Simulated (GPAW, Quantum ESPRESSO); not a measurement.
# NaCl (Fm-3m): the Cl K absorption edge, part 3 of 4

Do two independent programs agree on the Cl K edge of NaCl (Fm-3m)? The same cell and functional are run with XSpectra and with GPAW.

Quantum ESPRESSO 7.5 and GPAW 26.7.0; core-hole supercells, plane-wave PAW PBE.

So far. Step 8 (Spectrum with FCH, Cl atom 1 (Quantum ESPRESSO)): The hole costs E(hole) − E(ground) = 2831.28 eV, and the lowest empty level of the hole cell lies at 6.02 eV, which puts the zero at 2837.30 eV. One term is added: -17.92 eV, since the hole is spin-paired here and a spin-polarised one costs that much less in the free atom (computed apart). The photon energy is then 2819.38 eV. The functional and the charged cell's background leave an error of a few eV in such absolute values.

The database entry behind the starting cell differs from later determinations by our own check (an axis about 0.4 % short against later determinations), so it need not match the best structure at ambient conditions.

### 9. Another broadening

Level of this step: X-ray absorption near-edge structure, plane-wave PAW PBE, one-electron final states by a Lanczos continued fraction (Quantum ESPRESSO).

The final state's lifetime shortens with energy, so measured features broaden above the edge; the saved Lanczos coefficients are redrawn with a width that grows.

Input file xspectra_plot.in:

```
&input_xspectra
   calculation='xanes_dipole', edge='K'
   prefix='x', outdir='tmp', xiabs=1, xe0=3.7486
   xonly_plot=.true., x_save_file='xanes.sav'
   xniter=3000, xcheck_conv=20, xerror=0.005
   xcoordcrys=.false., xepsilon(1)=1, xepsilon(2)=0, xepsilon(3)=0
/
&plot
   xnepoint=413, xemin=-10, xemax=45, terminator=.true., cut_occ_states=.true.
   gamma_mode='variable', gamma_energy(1)=4, gamma_energy(2)=25, gamma_value(1)=0.32, gamma_value(2)=2.5
/
&pseudos
   filecore='../Cl.wfc'
/
&cut_occ
   cut_desmooth=0.1, cut_stepl=0.05, cut_stepu=0.05, cut_ierror=1e-5
/
4 4 4 0 0 0
```

Started as:

```bash
> OMP_NUM_THREADS=1 xspectra.x -in xspectra_plot.in > xspectra_plot.out
```

Numbers of over 12 decimals in the logs are rounded to 6 here.

The log of the run:

```text
     [... banner and references ...]
Reading input_file
     -------------------------------------------------------------------------

     calculation: xanes_dipole

     xonly_plot: TRUE
        => only the spectrum plot

     main plot parameters:
        cut_occ_states: TRUE
        gamma_mode:  variable
        -> first, constant up to point ( 4.00, 0.32) [eV]
        -> then, linear up to point (25.00, 2.50) [eV]
        -> finally, constant up to xemax
        xemin [eV]: -10.00
        xemax [eV]:  45.00
        xnepoint:  413
[...]
xemin [eV]: -10.00
        xemax [eV]:  45.00
        xnepoint:  413
        energy-dependent broadening parameter:
         -> first, constant up to point ( 4.00, 0.32) [eV]
         -> then, linear up to point (25.00, 2.50) [eV]
         -> finally, constant up to xemax
        Core level energy [eV]:  -2822.
         (from electron binding energy of neutral atoms in X-ray data booklet)

     Cross-section successfully written in xanes.dat

     -------------------------------------------------------------------------
                                END JOB XSpectra
     -------------------------------------------------------------------------
[key lines of the parts left out:]
Fermi level [eV]:   1.4771
```

It took 4.4 s on 1 MPI rank of Intel Xeon at 2.50GHz (Skylake/Cascade Lake), shared host; peak memory 0.04 GiB.

With a Lorentzian half width 0.32 eV up to 4 eV, rising linearly to 2.5 eV at 25 eV (counted from xe0, 2.3 eV below the zero used here), the maxima are 4.7 eV (2.08) and 13.0 eV (1.29).

### 10. Supercell with XCH, Cl atom 1 (Quantum ESPRESSO)

The holes are 5.6 Å apart. The excited electron is kept in the cell, where it fills the lowest empty states and screens the hole.

Changed against the first core-hole run: core hole to XCH.

Input file scf.in:

```
&control
   calculation='scf', prefix='x', pseudo_dir='../pp', outdir='tmp', tprnfor=.true.
/
&system
   ibrav=0, nat=8, ntyp=3, nbnd=40
   ecutwfc=62, ecutrho=360
   occupations='smearing', smearing='gaussian', degauss=0.003
/
&electrons
   conv_thr=8.0e-08, electron_maxstep=120
   mixing_beta=0.5
/
ATOMIC_SPECIES
Cl0 1.0 Cl.pbe-nl-kjpaw-1sch.UPF
Cl 1.0 Cl.pbe-nl-kjpaw.UPF
Na 1.0 Na.pbe-spnl-kjpaw.UPF
CELL_PARAMETERS angstrom
  0.00000000 -5.62000000 0.00000000
  -5.62000000 0.00000000 0.00000000
  0.00000000 0.00000000 -5.62000000
ATOMIC_POSITIONS crystal
Cl0  0.50000000 0.50000000 0.50000000
Cl   0.00000000 0.50000000 0.00000000
Cl   0.50000000 0.00000000 0.00000000
Cl   0.00000000 0.00000000 0.50000000
Na   0.00000000 0.00000000 0.00000000
Na   0.50000000 0.00000000 0.50000000
Na   0.00000000 0.50000000 0.50000000
Na   0.50000000 0.50000000 0.00000000
K_POINTS automatic
3 3 3 0 0 0
```

Started as:

```bash
> OMP_NUM_THREADS=1 mpirun --oversubscribe --bind-to none -np 4 pw.x -nk 4 -in scf.in > scf.out
```

The log of the run:

```text
     [... banner and references ...]
[banner, memory and clock lines left out]
using ibrav=0 with symmetry is DISCOURAGED, use correct ibrav instead

     G-vector sticks info

     bravais-lattice index     =            0
     lattice parameter (alat)  =      10.6203  a.u.
     unit-cell volume          =    1197.8586 (a.u.)^3
     number of atoms/cell      =            8
     number of atomic types    =            3
     number of electrons       =        65.00
     number of Kohn-Sham states=           40
     kinetic-energy cutoff     =      62.0000  Ry
     charge density cutoff     =     360.0000  Ry
     scf convergence threshold =      8.0E-08
     mixing beta               =       0.5000
     number of iterations used =            8  plain     mixing
     Exchange-correlation= SLA  PW   PBX  PBC
                           (   1   4   3   4   0   0   0)

     celldm(1)=  10.620261  celldm(2)=   0.000000  celldm(3)=   0.000000
     celldm(4)=   0.000000  celldm(5)=   0.000000  celldm(6)=   0.000000

     crystal axes: (cart. coord. in units of alat)
               a(1) = (   0.000000  -1.000000   0.000000 )
               a(2) = (  -1.000000   0.000000   0.000000 )
               a(3) = (   0.000000   0.000000  -1.000000 )

     reciprocal axes: (cart. coord. in units 2 pi/alat)
               b(1) = ( -0.000000 -1.000000 -0.000000 )
               b(2) = ( -1.000000 -0.000000 -0.000000 )
               b(3) = ( -0.000000 -0.000000 -1.000000 )

     PseudoPot. #1 for Cl:     Pseudo is Projector augmented-wave + core cor, Zval =  8.0

     PseudoPot. #2 for Cl:     Pseudo is Projector augmented-wave + core cor, Zval =  7.0

[...]
estimated scf accuracy    <       0.00000018 Ry

     iteration #  7     ecut=    62.00 Ry     beta= 0.50
     Davidson diagonalization with overlap
     ethr =  2.83E-10,  avg # of iterations =  4.5

     End of self-consistent calculation

          k =-0.0000-0.0000-0.0000 (  9843 PWs)   bands (ev):

   -47.7804 -47.7796 -47.7796 -47.2034 -19.7713 -19.7713 -19.7713 -19.6667
   -19.6667 -19.6667 -19.6651 -19.6651 -19.6651 -19.1200 -19.1200 -19.1200
   -17.1386 -11.1418 -10.8405 -10.8405  -4.3634  -4.3634  -4.3634   0.0266
     0.0266   0.0266   0.7860   0.7860   0.7860   1.2691   1.2691   1.2691
     5.6958   8.3396   8.3396   8.7898   8.8574   8.8574   8.8575  11.6010

     [... bands of 3 further k-points ...]

     the Fermi energy is     7.4452 ev

!    total energy              =    -756.19571725 Ry
     total all-electron energy =     -4783.916575 Ry
     estimated scf accuracy    <       0.00000003 Ry
     smearing contrib. (-TS)   =      -0.00074817 Ry
     internal energy E=F+TS    =    -756.19496908 Ry

     The total energy is F=E-TS. E is the sum of the following terms:
     one-electron contribution =    -326.42633419 Ry
     hartree contribution      =     190.57045948 Ry
     xc contribution           =     -87.85061996 Ry
     ewald contribution        =    -284.36158603 Ry
     one-center paw contrib.   =    -248.12688838 Ry

     convergence has been achieved in   7 iterations

     Forces acting on atoms (cartesian axes, Ry/au):

     atom    1 type  1   force =    -0.00000000   -0.00000000   -0.00000000
     atom    2 type  2   force =    -0.00000000   -0.00000000   -0.00000000
     atom    3 type  2   force =    -0.00000000   -0.00000000   -0.00000000
[...]
atom    7 type  3   force =    -0.00000000   -0.00000000   -0.00000000
     atom    8 type  3   force =    -0.00000000   -0.00000000   -0.00000000

     Total force =     0.000000     Total SCF correction =     0.000000

     XML data file, charge density, pseudopotentials, collected wavefunctions
```

Run time: 51 s. Hardware: 4 MPI ranks; peak memory 0.18 GiB.

Energy with the hole: -65088.501 eV, cores included.

### 11. Excitation energy, Cl atom 1 (Quantum ESPRESSO)

With the excited electron kept in the cell the system stays neutral, and the energy difference is an excitation energy by itself. In a small cell that electron takes up a good share of the lowest empty band, or all of one, which shifts the value from the true onset.

The total-energy difference is 2838.41 eV. With the free-atom term of -17.92 eV for this edge, the photon energy is 2820.49 eV.

### 12. The field without a hole (GPAW)

The second program starts from its own ground state, on the same cell and functional.

Input file scf.py:

```python
import numpy as np
from ase import Atoms
from ase.parallel import parprint, paropen
from gpaw import GPAW, PW, FermiDirac, Mixer, MixerDif, setup_paths
from gpaw.test import gen
setup_paths.insert(0, '.')
gen('Cl', name='nch1s', xcname='PBE', corehole=(1, 0, 0), write_xml=True)
from gpaw.mpi import world
world.barrier()

atoms = Atoms('ClNa',
    cell=[[0, 2.81, 2.81],
     [2.81, 0, 2.81],
     [2.81, 2.81, 0]],
    scaled_positions=[[0.5, 0.5, 0.5],
     [0, 0, 0]],
    pbc=True)
atoms.calc = calc = GPAW(legacy_gpaw=True, mode=PW(500, force_complex_dtype=True), xc='PBE', setups={0: 'nch1s'},
    kpts={'size': (8, 8, 8), 'gamma': True}, occupations=FermiDirac(0.05),
    charge=0, mixer=Mixer(0.1, 5, 50), maxiter=150,
    convergence={'density': 0.0001, 'eigenstates': 1e-6}, txt='scf.txt')
energy = atoms.get_potential_energy() + calc.get_reference_energy()
ef = calc.get_fermi_level()
out = dict(energy=energy, fermi=ef, forces=atoms.get_forces().tolist())
parprint(f'all-electron energy {energy:.4f} eV, Fermi level {ef:.4f} eV')
ev = np.array([[calc.get_eigenvalues(k, s) for k in range(len(calc.get_ibz_k_points()))] for s in range(calc.get_number_of_spins())])
out['homo'], out['lumo'], out['counts'] = ev[ev < ef].max(), ev[ev > ef].min(), sorted(set((ev < ef).sum((0, 2)).tolist()))
out['filled'] = (ev[:, 0] < ef).sum(1).tolist()
import json
with paropen('out.json', 'w') as f:
    json.dump(out, f)
```

Started as:

```bash
> OMP_NUM_THREADS=1 mpirun -n 4 gpaw python scf.py
```

The log of the run:

```text
Input parameters:
  convergence: {density: 0.0001,
                eigenstates: 1e-06}
  kpts: {gamma: True,
         size: (8, 8, 8)}
  maxiter: 150
  mixer: {backend: pulay,
          beta: 0.1,
          method: separate,
          nmaxold: 5,
          weight: 50}
  mode: {ecut: 500.0,
         force_complex_dtype: True,
         name: pw}
  occupations: {fixmagmom: False,
                name: fermi-dirac,
[...]
--------------------------------
3s(2) :    -0.760286     1.142313
*s    :     0.239714
3p(5) :    -0.315843     1.009618
*p    :     0.684157
*d    :     0.000000
--------------------------------

Diagonalizing with gridspacing h=0.050

state   all-electron     PAW
-------------------------------
3s:      -0.760286    -0.760986
3p:      -0.315843    -0.316518
*d:                    0.045488
*f:                    0.075580
-------------------------------
all-electron energy -16980.3165 eV, Fermi level 1.5502 eV
[key lines of the parts left out:]
Converged after 10 iterations.
Dipole moment: (-0.000000, 0.000000, 0.000000) |e|*Ang
Free energy:     -6.756269
Fermi level: 1.55024
```

The mesh shows a gap of 5.16 eV, so the hole is first treated in a charged cell, without the excited electron.

### 13. Spectrum without a core hole, Cl atom 1 (GPAW)

Without a hole the spectrum is the empty density of states of the right symmetry on the absorber, weighted by matrix elements. It needs only the small cell and serves as the baseline. The data set with a hole of occupation 0 only carries the core orbital.

Input file xas.py:

```python
import numpy as np
from ase import Atoms
from ase.parallel import parprint, paropen
from gpaw import GPAW, PW, FermiDirac, Mixer, MixerDif, setup_paths
from gpaw.test import gen
setup_paths.insert(0, '.')
gen('Cl', name='nch1s', xcname='PBE', corehole=(1, 0, 0), write_xml=True)
from gpaw.mpi import world
world.barrier()

atoms = Atoms('ClNa',
    cell=[[0, 2.81, 2.81],
     [2.81, 0, 2.81],
     [2.81, 2.81, 0]],
    scaled_positions=[[0.5, 0.5, 0.5],
     [0, 0, 0]],
    pbc=True)
atoms.calc = calc = GPAW(legacy_gpaw=True, mode=PW(500, force_complex_dtype=True), xc='PBE', setups={0: 'nch1s'},
    kpts={'size': (8, 8, 8), 'gamma': True}, occupations=FermiDirac(0.02),
    charge=0, mixer=Mixer(0.1, 5, 50), maxiter=150,
    convergence={'density': 0.0001, 'eigenstates': 1e-6}, txt='scf.txt')
energy = atoms.get_potential_energy() + calc.get_reference_energy()
ef = calc.get_fermi_level()
out = dict(energy=energy, fermi=ef, forces=atoms.get_forces().tolist())
parprint(f'all-electron energy {energy:.4f} eV, Fermi level {ef:.4f} eV')
ev = np.array([[calc.get_eigenvalues(k, s) for k in range(len(calc.get_ibz_k_points()))] for s in range(calc.get_number_of_spins())])
out['homo'], out['lumo'], out['counts'] = ev[ev < ef].max(), ev[ev > ef].min(), sorted(set((ev < ef).sum((0, 2)).tolist()))
out['filled'] = (ev[:, 0] < ef).sum(1).tolist()

from ase.units import Ha
from gpaw.xas import dipole_matrix_elements
nb = int(calc.get_number_of_electrons() / 2) + 30
top = nb
nscf = calc.fixed_density(kpts={'size': (7, 7, 7), 'gamma': True},
    convergence={'eigenstates': 1.0}, txt='nscf.txt')
nscf.diagonalize_full_hamiltonian(nbands=nb)
cell = atoms.cell.array
ops = [cell.T @ U.T @ np.linalg.inv(cell.T) for U in nscf.wfs.kd.symmetry.op_scc]
filled = [7]  # bands filled in the ground state, by spin
E = np.arange(-25, 34, 0.1)
fwhm = np.interp(E, [4, 25], [0.9, 3.5])
Y, X, zero, highest = 0, 0, 1e9, 1e9
for spin in range(nscf.get_number_of_spins()):
    wfs = nscf.wfs
    mine = wfs.bd.get_slice()  # this rank's bands
    A = dipole_matrix_elements(wfs.setups[0])
    eps = np.zeros((wfs.kd.nibzkpts, nb))
    d = np.zeros((3, A.shape[1], wfs.kd.nibzkpts, nb), complex)
    for kpt in wfs.kpt_u:
        if kpt.s == spin and 0 in kpt.P_ani:
            eps[kpt.k, mine] = kpt.eps_n * Ha
            d[:, :, kpt.k, mine] = (kpt.weight * wfs.nspins / 2) ** 0.5 * np.inner(A, kpt.P_ani[0])
    world.sum(eps)
    world.sum(d)
    T = np.einsum('amkn,bmkn->abkn', d, d.conj()).real
    T = sum(np.einsum('ai,ijkn,bj->abkn', R, T, R) for R in ops) / len(ops)
    empty = np.ones_like(eps, bool) & (np.arange(nb) >= filled[spin])
    zero, highest = min(zero, eps[empty].min()), min(highest, eps[:, top - 1].min())
    lines = [(eps, T, empty)] if spin == 0 else lines + [(eps, T, empty)]
for eps, T, empty in lines:
    f = np.einsum('aakn->akn', T).reshape(3, -1)
    x = eps.ravel() - zero
    w = np.interp(x, E, fwhm) / 2.35482
    g = np.exp(-0.5 * ((E[:, None] - x) / w) ** 2) / (w * (2 * np.pi) ** 0.5)
    Y = Y + (f * empty.ravel()) @ g.T
    X = X + (f * ~empty.ravel()) @ g.T
out.update(E=E.round(2).tolist(), xas=Y.tolist(), xes=X.tolist(), zero=zero, valid=highest - zero, nk=len(eps), nb=nb)
for i in range(0, len(E), 10):
    parprint(f'{E[i]:7.2f}', *(f'{v:10.3e}' for v in Y[:, i]))
import json
with paropen('out.json', 'w') as f:
    json.dump(out, f)
```

Started as:

```bash
> OMP_NUM_THREADS=1 mpirun -n 4 gpaw python xas.py
```

The log of the run:

```text
Input parameters:
  convergence: {density: 0.0001,
                eigenstates: 1e-06}
  kpts: {gamma: True,
         size: (8, 8, 8)}
  maxiter: 150
  mixer: {backend: pulay,
          beta: 0.1,
          method: separate,
          nmaxold: 5,
          weight: 50}
  mode: {ecut: 500.0,
         force_complex_dtype: True,
         name: pw}
  occupations: {fixmagmom: False,
                name: fermi-dirac,
[...]
*p    :     0.684157
*d    :     0.000000
--------------------------------

Diagonalizing with gridspacing h=0.050

state   all-electron     PAW
-------------------------------
3s:      -0.760286    -0.760986
3p:      -0.315843    -0.316518
*d:                    0.045488
*f:                    0.075580
-------------------------------
all-electron energy -16980.3165 eV, Fermi level 1.5502 eV
[...]
32.00  1.848e-06  1.848e-06  1.848e-06
  33.00  1.853e-06  1.853e-06  1.853e-06
[key lines of the parts left out:]
Converged after 10 iterations.
Dipole moment: (-0.000000, 0.000000, 0.000000) |e|*Ang
Free energy:     -6.756269
Fermi level: 1.55024
```

The Cl K spectrum, Cl atom 1, no core hole (energy from the lowest empty level; intensity scaled to a mean of 1 over the first 20 eV):

| E (eV) | intensity |
| --- | --- |
| -2.0 | 0.00 |
| -1.0 | 0.00 |
| 0.0 | 0.01 |
| 1.0 | 0.12 |
| 2.0 | 0.47 |
| 3.0 | 0.93 |
| 4.0 | 1.53 |
| 5.0 | 2.87 |
| 6.0 | 0.98 |
| 7.0 | 0.63 |
| 8.0 | 0.61 |
| 9.0 | 0.85 |
| 10.0 | 0.71 |
| 11.0 | 0.69 |
| 12.0 | 1.13 |
| 13.0 | 1.48 |
| 14.0 | 1.57 |
| 15.0 | 1.46 |
| 16.0 | 1.14 |
| 17.0 | 0.85 |
| 18.0 | 0.78 |
| 19.0 | 0.73 |
| 20.0 | 0.67 |
| 21.0 | 0.67 |
| 22.0 | 0.73 |
| 23.0 | 0.78 |
| 24.0 | 0.83 |
| 25.0 | 0.86 |
| 26.0 | 0.88 |
| 27.0 | 0.92 |
| 28.0 | 0.97 |
| 29.0 | 0.98 |
| 30.0 | 0.95 |
| 31.0 | 0.90 |
| 32.0 | 0.87 |

Main maxima below 24 eV (height): 4.9 eV (2.91), 9.1 eV (0.85) and 13.9 eV (1.57). 

The same matrix elements for filled bands give the Cl K emission of Cl atom 1 (ground-state approximation; energy from the lowest empty level, largest value 1):

| E (eV) | emission |
| --- | --- |
| -24.00 | 0.00 |
| -23.25 | 0.00 |
| -22.50 | 0.00 |
| -21.75 | 0.00 |
| -21.00 | 0.00 |
| -20.25 | 0.00 |
| -19.50 | 0.00 |
| -18.75 | 0.00 |
| -18.00 | 0.00 |
| -17.25 | 0.00 |
| -16.50 | 0.00 |
| -15.75 | 0.00 |
| -15.00 | 0.00 |
| -14.25 | 0.00 |
| -13.50 | 0.00 |
| -12.75 | 0.00 |
| -12.00 | 0.00 |
| -11.25 | 0.00 |
| -10.50 | 0.00 |
| -9.75 | 0.00 |
| -9.00 | 0.00 |
| -8.25 | 0.00 |
| -7.50 | 0.06 |
| -6.75 | 0.45 |
| -6.00 | 0.83 |
| -5.25 | 0.69 |
| -4.50 | 0.04 |
| -3.75 | 0.00 |
| -3.00 | 0.00 |
| -2.25 | 0.00 |
| -1.50 | 0.00 |
| -0.75 | 0.00 |
| 0.00 | 0.00 |
| 0.75 | 0.00 |
| 1.50 | 0.00 |
| 2.25 | 0.00 |
| 3.00 | 0.00 |

Emission maxima: -5.6 eV (1.00).

### 14. Supercell without a hole, the energy reference (GPAW)

Total energies of two programs can't be mixed, so the cell and mesh of GPAW's hole run get a reference energy of their own.

Edit scf.py of step 12 so:

```diff
@@ -10,11 +10,17 @@
 
-atoms = Atoms('ClNa',
-    cell=[[0, 2.81, 2.81],
-     [2.81, 0, 2.81],
-     [2.81, 2.81, 0]],
+atoms = Atoms('Cl4Na4',
+    cell=[[0, -5.62, 0],
+     [-5.62, 0, 0],
+     [0, 0, -5.62]],
     scaled_positions=[[0.5, 0.5, 0.5],
-     [0, 0, 0]],
+     [0, 0.5, 0],
+     [0.5, 0, 0],
+     [0, 0, 0.5],
+     [0, 0, 0],
+     [0.5, 0, 0.5],
+     [0, 0.5, 0.5],
+     [0.5, 0.5, 0]],
     pbc=True)
 atoms.calc = calc = GPAW(legacy_gpaw=True, mode=PW(500, force_complex_dtype=True), xc='PBE', setups={0: 'nch1s'},
-    kpts={'size': (8, 8, 8), 'gamma': True}, occupations=FermiDirac(0.05),
+    kpts={'size': (3, 3, 3), 'gamma': True}, occupations=FermiDirac(0.02),
     charge=0, mixer=Mixer(0.1, 5, 50), maxiter=150,
```

Started as:

```bash
> OMP_NUM_THREADS=1 mpirun -n 4 gpaw python scf.py
```

The log of the run:

```text
Input parameters:
  convergence: {density: 0.0001,
                eigenstates: 1e-06}
  kpts: {gamma: True,
         size: (3, 3, 3)}
  maxiter: 150
  mixer: {backend: pulay,
          beta: 0.1,
          method: separate,
          nmaxold: 5,
          weight: 50}
  mode: {ecut: 500.0,
         force_complex_dtype: True,
         name: pw}
  occupations: {fixmagmom: False,
                name: fermi-dirac,
[...]
--------------------------------
3s(2) :    -0.760286     1.142313
*s    :     0.239714
3p(5) :    -0.315843     1.009618
*p    :     0.684157
*d    :     0.000000
--------------------------------

Diagonalizing with gridspacing h=0.050

state   all-electron     PAW
-------------------------------
3s:      -0.760286    -0.760986
3p:      -0.315843    -0.316518
*d:                    0.045488
*f:                    0.075580
-------------------------------
all-electron energy -67921.2654 eV, Fermi level 1.5503 eV
[key lines of the parts left out:]
Converged after 11 iterations.
Dipole moment: (0.000000, 0.000000, 0.000000) |e|*Ang
Free energy:    -27.025481
Fermi level: 1.55032
```

Reference energy: -67921.265 eV with the cores included.

(Part 3 of 4 ends here.)

[Banner, clock and machine lines of the logs are left out without a mark of their own.]

[Logs are printed without paths, hosts, clocks, repeated set-up lines and the standing remarks that a program may print on its own settings, such as how far it seeks lower states.]

[Hosts, paths, dates, database ids (printed as entryN), source tags and the programs' standing remarks are cut or masked in the printed files.]

[Lists of maxima count a maximum above −3 eV only where it reaches 4 % of the highest in the window and stands out from its surroundings by 2 % of it (1.5 % where it reaches 55 %); shoulders and weaker maxima are passed over, and of the rest the first, up to two pre-edge ones and the few strongest are named.]
